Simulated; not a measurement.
**C(110) slab, H on the bottom face, stepped (201 atoms): cost and accuracy of settings**

Aim: see how far forces, energy and gap of C(110) slab, H on the bottom face, stepped (201 atoms) move when the settings change, and what each change costs. A setting counts as converged where the r.m.s. difference of forces stays under 1 % of the r.m.s. force.

Calculated with an electronic-structure code; Kohn-Sham DFT, PBE+D4, PAW (set soft_2), plane waves.

## 1. The starting structure

The cell holds 201 atoms: 177 C and 24 H. Cell: a = 10.089 Å, b = 10.701 Å, c = 19.718 Å, α = 90.0°, β = 90.0°, γ = 90.0°. It derives from C (diamond-structure). Diamond-structure C (a = 3.567 Å), (110) slab of 8 atomic planes, 4 x 3 surface cells, H on the broken bonds of the bottom face, 10 Å of vacuum; the top repeat layer removed from part of the cell (two steps); displaced by a Gaussian of 0.02 Å. Regions: slab, 177 atoms (177 C); hydrogen, 24 atoms (24 H). Vacuum lies along c.

What the set-up can't give: Beside vacuum, support functions can miss their usual error bounds without a warning. The main run has no spin polarisation, so any moments at edges, vacancies or dangling bonds can't form in it. Sampling is at Γ alone, for a cell whose shortest periodic width is 10 Å.

## 2. Plane-wave single point

The first run fixes the reference, at a cutoff of 420 eV.

input.yaml reads:

```yaml
crystal:
  lattice:
    - [10.089, 0.0, 0.0]
    - [0.0, 10.701, 0.0]
    - [0.0, 0.0, 19.71786]
  atoms:
    - { symbol: C, position: [0.87196, 0.17091, 0.29943] }
    - { symbol: C, position: [0.00066, 0.08152, 0.29845] }
    - { symbol: C, position: [0.99597, 0.00215, 0.36281] }
    - { symbol: C, position: [0.87532, 0.25287, 0.36306] }
    - { symbol: C, position: [0.87518, 0.16563, 0.42538] }
    - { symbol: C, position: [1.0e-05, 0.08638, 0.42642] }
    - { symbol: C, position: [0.99995, 0.00031, 0.48941] }
    - { symbol: C, position: [0.87378, 0.24838, 0.48996] }
    - { symbol: C, position: [0.87532, 0.16914, 0.55464] }
    - { symbol: C, position: [0.00207, 0.08262, 0.55617] }
    - { symbol: C, position: [0.99739, 0.00211, 0.6192] }
    - { symbol: C, position: [0.87324, 0.25488, 0.61926] }
    - { symbol: C, position: [0.87365, 0.17005, 0.68206] }
    - { symbol: C, position: [0.00011, 0.08217, 0.68281] }
    - { symbol: C, position: [0.12383, 0.1692, 0.29813] }
    - { symbol: C, position: [0.25214, 0.08503, 0.29974] }
    - { symbol: C, position: [0.25106, 0.99864, 0.36279] }
    - { symbol: C, position: [0.12351, 0.24954, 0.36495] }
    - { symbol: C, position: [0.12325, 0.16906, 0.42661] }
    - { symbol: C, position: [0.24788, 0.08413, 0.42784] }
    - { symbol: C, position: [0.24983, 0.00039, 0.49091] }
    - { symbol: C, position: [0.12367, 0.25205, 0.4878] }
    - { symbol: C, position: [0.12724, 0.16593, 0.55425] }
    - { symbol: C, position: [0.24848, 0.0841, 0.55415] }
    - { symbol: C, position: [0.24795, 0.00144, 0.62068] }
    - { symbol: C, position: [0.12198, 0.2532, 0.6177] }
    - { symbol: C, position: [0.12437, 0.16997, 0.68202] }
    - { symbol: C, position: [0.2493, 0.08122, 0.68237] }
    - { symbol: C, position: [0.24922, 0.00035, 0.74504] }
    - { symbol: C, position: [0.12386, 0.2478, 0.74806] }
    - { symbol: C, position: [0.87342, 0.49658, 0.29843] }
    - { symbol: C, position: [0.99767, 0.41976, 0.29889] }
    [... 163 atom lines left out ...]
    - { symbol: H, position: [0.62267, 0.56018, 0.2534] }
    - { symbol: H, position: [0.74932, 0.35891, 0.25302] }
    - { symbol: H, position: [0.37588, 0.89258, 0.25126] }
    - { symbol: H, position: [0.50048, 0.69209, 0.25327] }
    - { symbol: H, position: [0.62699, 0.8922, 0.25336] }
    - { symbol: H, position: [0.74957, 0.6925, 0.25478] }
kpoints:
  mp_grid: { grid: [1, 1, 1] }
hamiltonian:
  xc: pbe
  dispersion: d4
scf:
  occupations: { method: fermi_dirac, width: 0.025 }
output:
  forces: true
  populations: intrinsic
  dos:
    method: { smearing: { sigma: 0.08 } }
    de: 0.1
    projected:
      site_lists:
        C: [C]
        H: [H]
        hydrogen: [177, 178, 179, 180, 181, 182, 183, 184, 185, 186, 187, 188, 189, 190, 191, 192, 193, 194, 195, 196, 197, 198, 199, 200]
  eigenvalues: true
  write_density: true
  write_potential: true
  volumetric_format: npy
```

The run is started by

```
dft run input.yaml --threads 4 --pin off --max-ram 8192MiB --backend cpu --events-out ev --progress --plain --runs-dir out
```

Numbers of over 12 decimals in the logs are rounded to 6 here.

The program printed:

```text
Engine: dft, x86_64-unknown-linux-gnu
Pseudopotentials: kind: paw
Pseudopotential: C, paw, valence charge 4, recommended cutoff 420 eV (normal), C.paw
Pseudopotential: H, paw, valence charge 1, recommended cutoff 420 eV (normal), H.paw
[... 5 lines on functional and potentials left out ...]
Crystal: 201 atoms, lattice volume = 2128.787 Å³
Basis set: ecut = 420 eV, 41567 PW (Γ), exchange–correlation on 144×144×270 points (8 copies of the dense FFT grid, shifted against one another)
Bands: 567, of which v1, the nominal top of the filled ones, is band 366 counted from 1 (365 counted from 0)
Symmetry: 1 space group operations
Space group: P1 (ITA 1), of the structure as read, at distance tolerance 1.3e-4 Å
k-points: 1
[... 5 lines on functional and potentials left out ...]
Initial density: superposition of atomic densities (neutral atoms: chi_scale 0, normalization atom), corrected by the library's trained network
Initial wavefunctions: pseudopotential atomic-orbital guess
Functional: x = pbe(κ = 0.804, μ = 0.219515), c = pbe(β = 0.066725)
SCF iter   1: F=—  HF=-44758.016200 eV  |F-HF|=—  |Δ(HF+E_count)|=         —  Δρ=1.41e-2  dr2=3.84e1  ethr=1.77e-3  ⟨swp⟩=7.0  Hψ=2924  notcnv=0  defer=162
preconditioner: auto → LDOS  [metal: Δε(μ)=0.044 eV  Ē_g=15.794 eV  σ=0.025 eV  W_gap=0.41  n_scr=426 (ndim 8)  ℏωp=21.8 eV  f_vac=0.415  D(μ)=42.33/eV (n_scr^D=254)  β→1.0]
SCF iter   2: F=—  HF=-44756.000808 eV  |F-HF|=—  |Δ(HF+E_count)|=    2.02e0  Δρ=8.09e-3  dr2=4.47e0  ethr=1.77e-3  ⟨swp⟩=3.0  Hψ=672  notcnv=0  defer=187
preconditioner: auto → Resta (q_TF=auto, 2.284 Å⁻¹)  ε∞=2.9  [insulator: Δε(μ)=0.448 eV  Ē_g=15.735 eV  σ=0.025 eV  W_gap=1.00  n_scr=426 (ndim 8)  ℏωp=21.8 eV  f_vac=0.417  D(μ)=0.02/eV (n_scr^D=0)  ε∞_Penn≈2.9  vacuum switching on, ρ_ref=1.8e-2 e/Å³  β→0.5]
SCF iter   3: F=—  HF=-44758.073484 eV  |F-HF|=—  |Δ(HF+E_count)|=    2.07e0  Δρ=2.95e-2  dr2=7.10e1  ethr=6.10e-4  ⟨swp⟩=3.0  Hψ=786  notcnv=0  defer=187  recentre
SCF iter   4: F=—  HF=-44755.750056 eV  |F-HF|=—  |Δ(HF+E_count)|=    2.32e0  Δρ=7.46e-3  dr2=4.01e0  ethr=6.10e-4  ⟨swp⟩=5.0  Hψ=625  notcnv=0  defer=187
SCF iter   5: F=—  HF=-44755.440896 eV  |F-HF|=—  |Δ(HF+E_count)|=   3.09e-1  Δρ=4.08e-3  dr2=1.02e0  ethr=5.48e-4  ⟨swp⟩=1.0  Hψ=653  notcnv=0  defer=187
SCF iter   6: F=—  HF=-44755.367008 eV  |F-HF|=—  |Δ(HF+E_count)|=   7.39e-2  Δρ=2.07e-3  dr2=2.45e-1  ethr=1.39e-4  ⟨swp⟩=3.0  Hψ=406  notcnv=0  defer=187
SCF iter   7: F=—  HF=-44755.350404 eV  |F-HF|=—  |Δ(HF+E_count)|=   1.66e-2  Δρ=1.20e-3  dr2=7.34e-2  ethr=3.34e-5  ⟨swp⟩=3.0  Hψ=669  notcnv=0  defer=187
SCF iter   8: F=—  HF=-44755.346660 eV  |F-HF|=—  |Δ(HF+E_count)|=   3.74e-3  Δρ=7.14e-4  dr2=1.50e-2  ethr=1.00e-5  ⟨swp⟩=2.0  Hψ=655  notcnv=0  defer=187
SCF iter   9: F=—  HF=-44755.345454 eV  |F-HF|=—  |Δ(HF+E_count)|=   1.21e-3  Δρ=2.73e-4  dr2=2.07e-3  ethr=2.05e-6  ⟨swp⟩=2.0  Hψ=402  notcnv=0  defer=187
SCF iter  10: F=—  HF=-44755.345470 eV  |F-HF|=—  |Δ(HF+E_count)|=   1.53e-5  Δρ=1.58e-4  dr2=1.20e-3  ethr=2.83e-7  ⟨swp⟩=2.0  Hψ=703  notcnv=0  defer=187
SCF iter  11: F=—  HF=-44755.345518 eV  |F-HF|=—  |Δ(HF+E_count)|=   4.82e-5  Δρ=1.15e-4  dr2=6.95e-4  ethr=1.64e-7  ⟨swp⟩=3.0  Hψ=706  notcnv=0  defer=187
SCF iter  12: F=—  HF=-44755.345467 eV  |F-HF|=—  |Δ(HF+E_count)|=   5.09e-5  Δρ=6.53e-5  dr2=1.74e-4  ethr=9.50e-8  ⟨swp⟩=2.0  Hψ=392  notcnv=0  defer=187
SCF iter  13: F=—  HF=-44755.345468 eV  |F-HF|=—  |Δ(HF+E_count)|=   8.01e-7  Δρ=2.81e-5  dr2=2.32e-5  ethr=2.38e-8  ⟨swp⟩=3.0  Hψ=741  notcnv=0  defer=187
SCF iter  14: F=—  HF=-44755.349653 eV  |F-HF|=—  |Δ(HF+E_count)|=   4.19e-3  Δρ=1.83e-5  dr2=1.18e-5  ethr=3.17e-9  ⟨swp⟩=2.0  Hψ=740  notcnv=0  defer=187
SCF iter  15: F=—  HF=-44755.349655 eV  |F-HF|=—  |Δ(HF+E_count)|=   1.79e-6  Δρ=9.08e-6  dr2=2.78e-6  ethr=1.61e-9  ⟨swp⟩=2.0  Hψ=402  notcnv=0  defer=187
SCF iter  16: F=—  HF=-44755.349656 eV  |F-HF|=—  |Δ(HF+E_count)|=   8.25e-7  Δρ=7.16e-6  dr2=2.60e-6  ethr=3.80e-10  ⟨swp⟩=4.0  Hψ=825  notcnv=0  defer=187
SCF iter  17: F=—  HF=-44755.349656 eV  |F-HF|=—  |Δ(HF+E_count)|=   6.65e-8  Δρ=3.40e-6  dr2=2.36e-7  ethr=3.55e-10  ⟨swp⟩=2.0  Hψ=392  notcnv=0  defer=187
SCF iter  18: F=-44755.349656 eV  HF=-44755.349656 eV  |F-HF|=1.25e-8  |Δ(HF+E_count)|=   8.04e-8  Δρ=1.90e-6  dr2=8.07e-8  ethr=1.37e-11  ⟨swp⟩=36.0  Hψ=7241  notcnv=0
SCF 1 converged in 18 iterations: F = -44755.349656 eV  dr2 = 8.07e-8
  greatest PAW one-centre occupation: 0.673 electrons in one spin orbital (limit 2), on the C atom at site 133 (counted from 0), in its partial waves of l = 0
WARN: The output density's exchange-correlation potential varies sharply where the density is thin. Do not read a vacuum level from v_tot or v_xc, or from such a field of the output density. On a cell that repeats whose density bears no net charge and no dipole along the vacuum's axis use v_es (v_loc + v_h of the components); [...]
SCF converged after 18 iterations
Free energy (F): -44755.349656 eV
Harris-Foulkes:  -44755.349656 eV  (|F-HF|=1.25e-8)
Internal energy: -44755.348418 eV  (E = F + TS)
E sigma→0 (E₀):  -44755.349037 eV
Entropy (-TS):   -0.001238 eV (-0.006 meV/atom)
Fermi energy:    4.235483 eV
--- Per-component energies (eV) ---
  E_band       = -3509.134296
  E_kinetic    = 16483.211186
  E_local      = -390468.380487  (includes V_loc(G=0)·N_el)
  E_nonlocal   = 4764.876474
  E_hartree    = 188892.401160
  E_xc         = -8774.088850
  E_vxc        = -10894.744047  (∫ρ·V_xc dr)
  E_paw        = -17562.332358  (= ΣΔE_a)
  E_vpaw       = -1178.888810  (= ΣTr[D̂ρ^β])
  E_aug_tail   = -0.031807  (compensation charges beyond the density's cutoff)
  E_ewald      = 161942.606603
  E_disp       = -33.610338  (pairwise vdW)
  E_smearing   = -0.001238  (= −TS)
  E_closure    = 0.000000  (closes the sum)
  Σ components = -44755.349656   (vs F -44755.349656, Δ=0.00e0)
--- Forces (eV/Å), atoms counted from 1 ---
  atom   1  C      1.17265946    -3.59034896     0.91428662
  atom   2  C     -0.55666653     3.11194474     1.30040065
  atom   3  C      2.08507640    -0.74331492    -0.48480806
  atom   4  C     -0.01921681    -0.48760220    -0.78504174
  atom   5  C     -0.19804168     1.04101529     1.02071131
  atom   6  C     -0.44483878    -1.16300362    -0.12477192
  atom   7  C      0.26228680    -0.46162406     1.53679584
  atom   8  C      0.91926028     1.24688492     0.04626058
  atom   9  C      0.10106723    -0.92303014     0.34518736
  atom  10  C     -0.61979385     1.08907633    -1.58130271
  atom  11  C      0.46522185    -0.96024400     0.71616551
  atom  12  C      1.12675615     0.00984493     0.54852451
  atom  13  C     -0.02485180    -5.59967787    -0.76512662
  atom  14  C      0.22275233     3.09419576    -0.72841856
[...]
atom 200  H     -0.20782701    -0.12861538     0.00792867
  atom 201  H      0.14334064    -0.47671304    -1.31808266
  max |Σ_I F_I| component: 1.80e-4 eV/Å
--- Band table (eV) ---
  k-point 0: bands = ["-17.4324", "-16.4877", "-16.4479", "-16.3947", [... 551 levels ...], "13.3458", "13.4049", "13.4471", "13.4590", "13.4822", "13.5136", "13.5385", "13.5745", "13.6116", "13.6470", "13.6952", "13.7014"]
--- intrinsic populations: 201 sites ---
  site symbol       q [e]
     0      C      4.1600
     1      C      4.1556
     2      C      3.9950
[...]
200      H      0.8378
  spilling = -0.000000 (of n_electrons = 732.000000)
```

The job ended after 1.8 min (4 threads of AMD EPYC 7R43, shared host; peak memory 3.2 GiB; 6.5 min of CPU time).

Reading the cycles: dr2 is the Hartree energy of the density residual (eV), the measure of convergence; HF is the Harris–Foulkes estimate of the energy, which meets the free energy F at convergence.

The program notes that the exchange-correlation potential is rough where the density is thin.

The run gave:

| Item | Value |
| --- | --- |
| free energy | -44755.3497 eV |
| free energy per atom | -222.6634 eV/atom |
| SCF cycles | 18 |
| r.m.s. force component | 1.296 eV/Å |
| longest force | 6.28 eV/Å |
| Fermi energy | 4.235 eV |
| gap (highest filled to lowest empty level) | 0.3431 eV |

The r.m.s. force component of 1.3 eV/Å sets the scale for the differences below.

## 3. Isolated slab (cell lengthened by the program)

Periodic images along the normal couple through the vacuum; this run cuts them off.

input.yaml: that of step 2 with these lines changed.

```diff
@@ -7,2 +7,3 @@
     [... the 201 atom lines of step 2 ...]
+  periodic: [true, true, false]
 kpoints:
@@ -16,5 +17,5 @@
   forces: true
-  populations: intrinsic
+  populations: true
   dos:
-    method: { smearing: { sigma: 0.08 } }
+    method: { smearing: { sigma: 0.15 } }
     de: 0.1
```

The program printed:

```text
Warning: crystal.periodic: the lattice vector that does not repeat stood 0.000° off the slab's normal, 19.718 Å along it as the deck builds it. The run solves the slab on a vector along the normal, 43.406 Å long, with every atom where it was (on the deck's vector they left 9.91 Å outside them, and the widest stretch free of ions among them is 1.20 Å). [...]
crystal.periodic: the lattice vector that does not repeat stood 0.000° off the slab's normal, 19.718 Å along it as the deck builds it. The run solves the slab on a vector along the normal, 43.406 Å long, with every atom where it was (on the deck's vector they left 9.91 Å outside them, [...]
[...]
Crystal: 201 atoms, lattice volume = 4686.243 Å³
Basis set: ecut = 420 eV, 91679 PW (Γ), exchange–correlation on 144×144×600 points (8 copies of the dense FFT grid, shifted against one another)
Bands: 567, of which v1, the nominal top of the filled ones, is band 366 counted from 1 (365 counted from 0)
Symmetry: 1 space group operations
[...]
k-points: 1
[...]
SCF iter   1: F=—  HF=-44756.456967 eV  |F-HF|=—  |Δ(HF+E_count)|=         —  Δρ=8.31e-3  dr2=1.66e1  ethr=1.77e-3  ⟨swp⟩=11.0  Hψ=3852  notcnv=0  defer=179
[...]
SCF iter  12: F=—  HF=-44754.748740 eV  |F-HF|=—  |Δ(HF+E_count)|=   2.08e-6  Δρ=2.07e-6  dr2=1.81e-7  ethr=1.34e-10  ⟨swp⟩=3.0  Hψ=939  notcnv=0  defer=188
SCF iter  13: F=-44754.748742 eV  HF=-44754.748741 eV  |F-HF|=8.58e-7  |Δ(HF+E_count)|=   1.49e-6  Δρ=8.38e-7  dr2=3.33e-8  ethr=1.37e-11  ⟨swp⟩=49.0  Hψ=10267  notcnv=0
SCF 1 converged in 13 iterations: F = -44754.748742 eV  dr2 = 3.33e-8
[...]
WARN: The input density's exchange-correlation potential varies sharply where the density is thin. Do not read a vacuum level from v_tot or v_xc, or from such a field of the output density. On a cell that repeats whose density bears no net charge and no dipole along the vacuum's axis use v_es (v_loc + v_h of the components); [...]
SCF converged after 13 iterations
Free energy (F): -44754.748742 eV
[...]
Internal energy: -44754.746993 eV  (E = F + TS)
E sigma→0 (E₀):  -44754.747868 eV
Entropy (-TS):   -0.001749 eV (-0.009 meV/atom)
Fermi energy:    -4.287699 eV
[...]
Σ components = -44754.748742   (vs F -44754.748742, Δ=0.00e0)
--- Forces (eV/Å), atoms counted from 1 ---
  atom   1  C      1.17107036    -3.60501969     0.93650871
  atom   2  C     -0.55595023     3.13048695     1.32278960
  atom   3  C      2.08430988    -0.74270963    -0.48973015
  atom   4  C     -0.01857447    -0.48939795    -0.79005321
[...]
atom 201  H      0.14329866    -0.49860686    -1.33273537
  max |Σ_I F_I| component: 3.03e-4 eV/Å
--- Band table (eV) ---
[...]
° read free of the cell's end (the report's vacuum.weakly_bound_levels)
--- Löwdin populations: 201 sites ---
  site symbol       q [e]
     0      C      4.1328
     1      C      4.1289
     2      C      3.9799
[...]
200      H      0.8356
  spilling = 0.005064 (of n_electrons = 732.000000)
```

Wall time 3.6 min (4 threads); peak memory 6.1 GiB.

The program notes that it set the height of the cell itself.

Forces differ from the reference by 17 meV/Å r.m.s., 1.3 % of their size; the energy by +3.0 meV/atom and the gap by -0.020 eV. It took 2.0 times the reference's time (shared host, so rough).

Numbers from this run:

| Item | Value |
| --- | --- |
| free energy | -44754.7487 eV |
| free energy per atom | -222.6604 eV/atom |
| SCF cycles | 13 |
| r.m.s. force component | 1.3 eV/Å |
| longest force | 6.31 eV/Å |
| Fermi energy | -4.288 eV |
| gap (highest filled to lowest empty level) | 0.3232 eV |
| potential 4.5 Å over the upper face | 6.484 eV |
| potential 4.5 Å under the lower face | 2.091 eV |
| spilling of the projection | 0.005064 |

Length of the force by element and coordination:

```tsv
element	coordination	atoms	mean length of the force (eV/Å)	spread	least	most
C	all	177	2.05	1.22	0.407	6.31
C	2	6	4.24	0.311	3.73	4.66
C	3	18	4.26	1.37	1.77	6.31
C	4	153	1.70	0.780	0.407	3.90
H	all	24	0.670	0.398	0.232	1.78
```

Löwdin charges by element and coordination (they lack the spilled electrons, 0.018 e an atom on average):

```tsv
element	coordination	atoms	mean charge (e)	spread	least	most
C	all	177	7.0e-4	0.0498	-0.133	0.0673
C	2	6	-0.0324	0.0085	-0.0433	-0.0205
C	3	18	0.0159	0.0246	-0.024	0.055
C	4	153	3.0e-4	0.0522	-0.133	0.0673
H	all	24	0.149	0.0089	0.135	0.169
```

By region:

```tsv
region	atoms	mean length of the force (eV/Å)
slab	177	2.05
hydrogen	24	0.67
```

Density of states as counts of states in windows of 1 eV (from the Fermi level), total and the larger projections:

```tsv
from (eV)	to (eV)	total	C p	C s
-10	-9	39.8	30.8	7.0
-9	-8	53.1	44.2	6.9
-8	-7	60.7	51.1	6.7
-7	-6	59.6	52.8	4.5
-6	-5	69.0	63.4	2.9
-5	-4	65.2	60.6	2.6
-4	-3	35.7	34.1	0.9
-3	-2	31.1	29.3	1.0
-2	-1	14.1	12.9	1.0
-1	0	20.2	18.0	2.0
0	1	14.4	12.2	1.9
1	2	10.1	7.1	1.3
2	3	17.7	7.9	1.6
3	4	19.0	2.2	1.5
4	5	35.9	13.9	8.2
```

Between -23 and -10 eV lie 283 more states.

The levels nearest the highest filled one (over half full), pooled over k-points and spins:

```tsv
level less the highest filled one (eV)	occupation
-0.446	2
-0.297	2
-0.231	2
-0.0713	2
-0.0059	2.00
0	2.00
0.323	0.004
0.369	0.001
0.538	0
0.623	0
0.766	0
0.897	0
```

Planar average of the electrostatic potential energy along the normal, with the Fermi level as zero, after a running mean with a triangular window 4 Å wide at its base:

```tsv
height (Å)	potential energy (eV)
0.0	2.09
1.3	2.09
2.5	2.05
3.8	0.62
4.9	-4.37
6.2	-10.36
7.4	-11.98
8.7	-11.99
9.8	-12.00
11.1	-11.87
12.3	-11.42
13.6	-7.86
14.9	-0.42
16.1	4.72
17.4	6.40
18.5	6.48
19.8	6.48
21.0	6.48
22.3	6.48
23.4	6.48
24.7	6.48
25.9	6.48
27.2	6.48
28.4	6.48
29.7	6.40
31.0	5.26
32.1	3.34
33.4	2.18
34.6	2.09
35.9	2.09
37.0	2.09
38.3	2.09
39.5	2.09
40.8	2.09
42.0	2.09
43.3	2.09
```

(Continued in part 2 of 3.)

[Logs are printed without paths, hosts, clocks, repeated set-up lines and the standing remarks that a program may print on its own settings, such as how far it seeks lower states.]

[Hosts, paths, dates, database ids (printed as entryN), source tags and the programs' standing remarks are cut or masked in the printed files.]
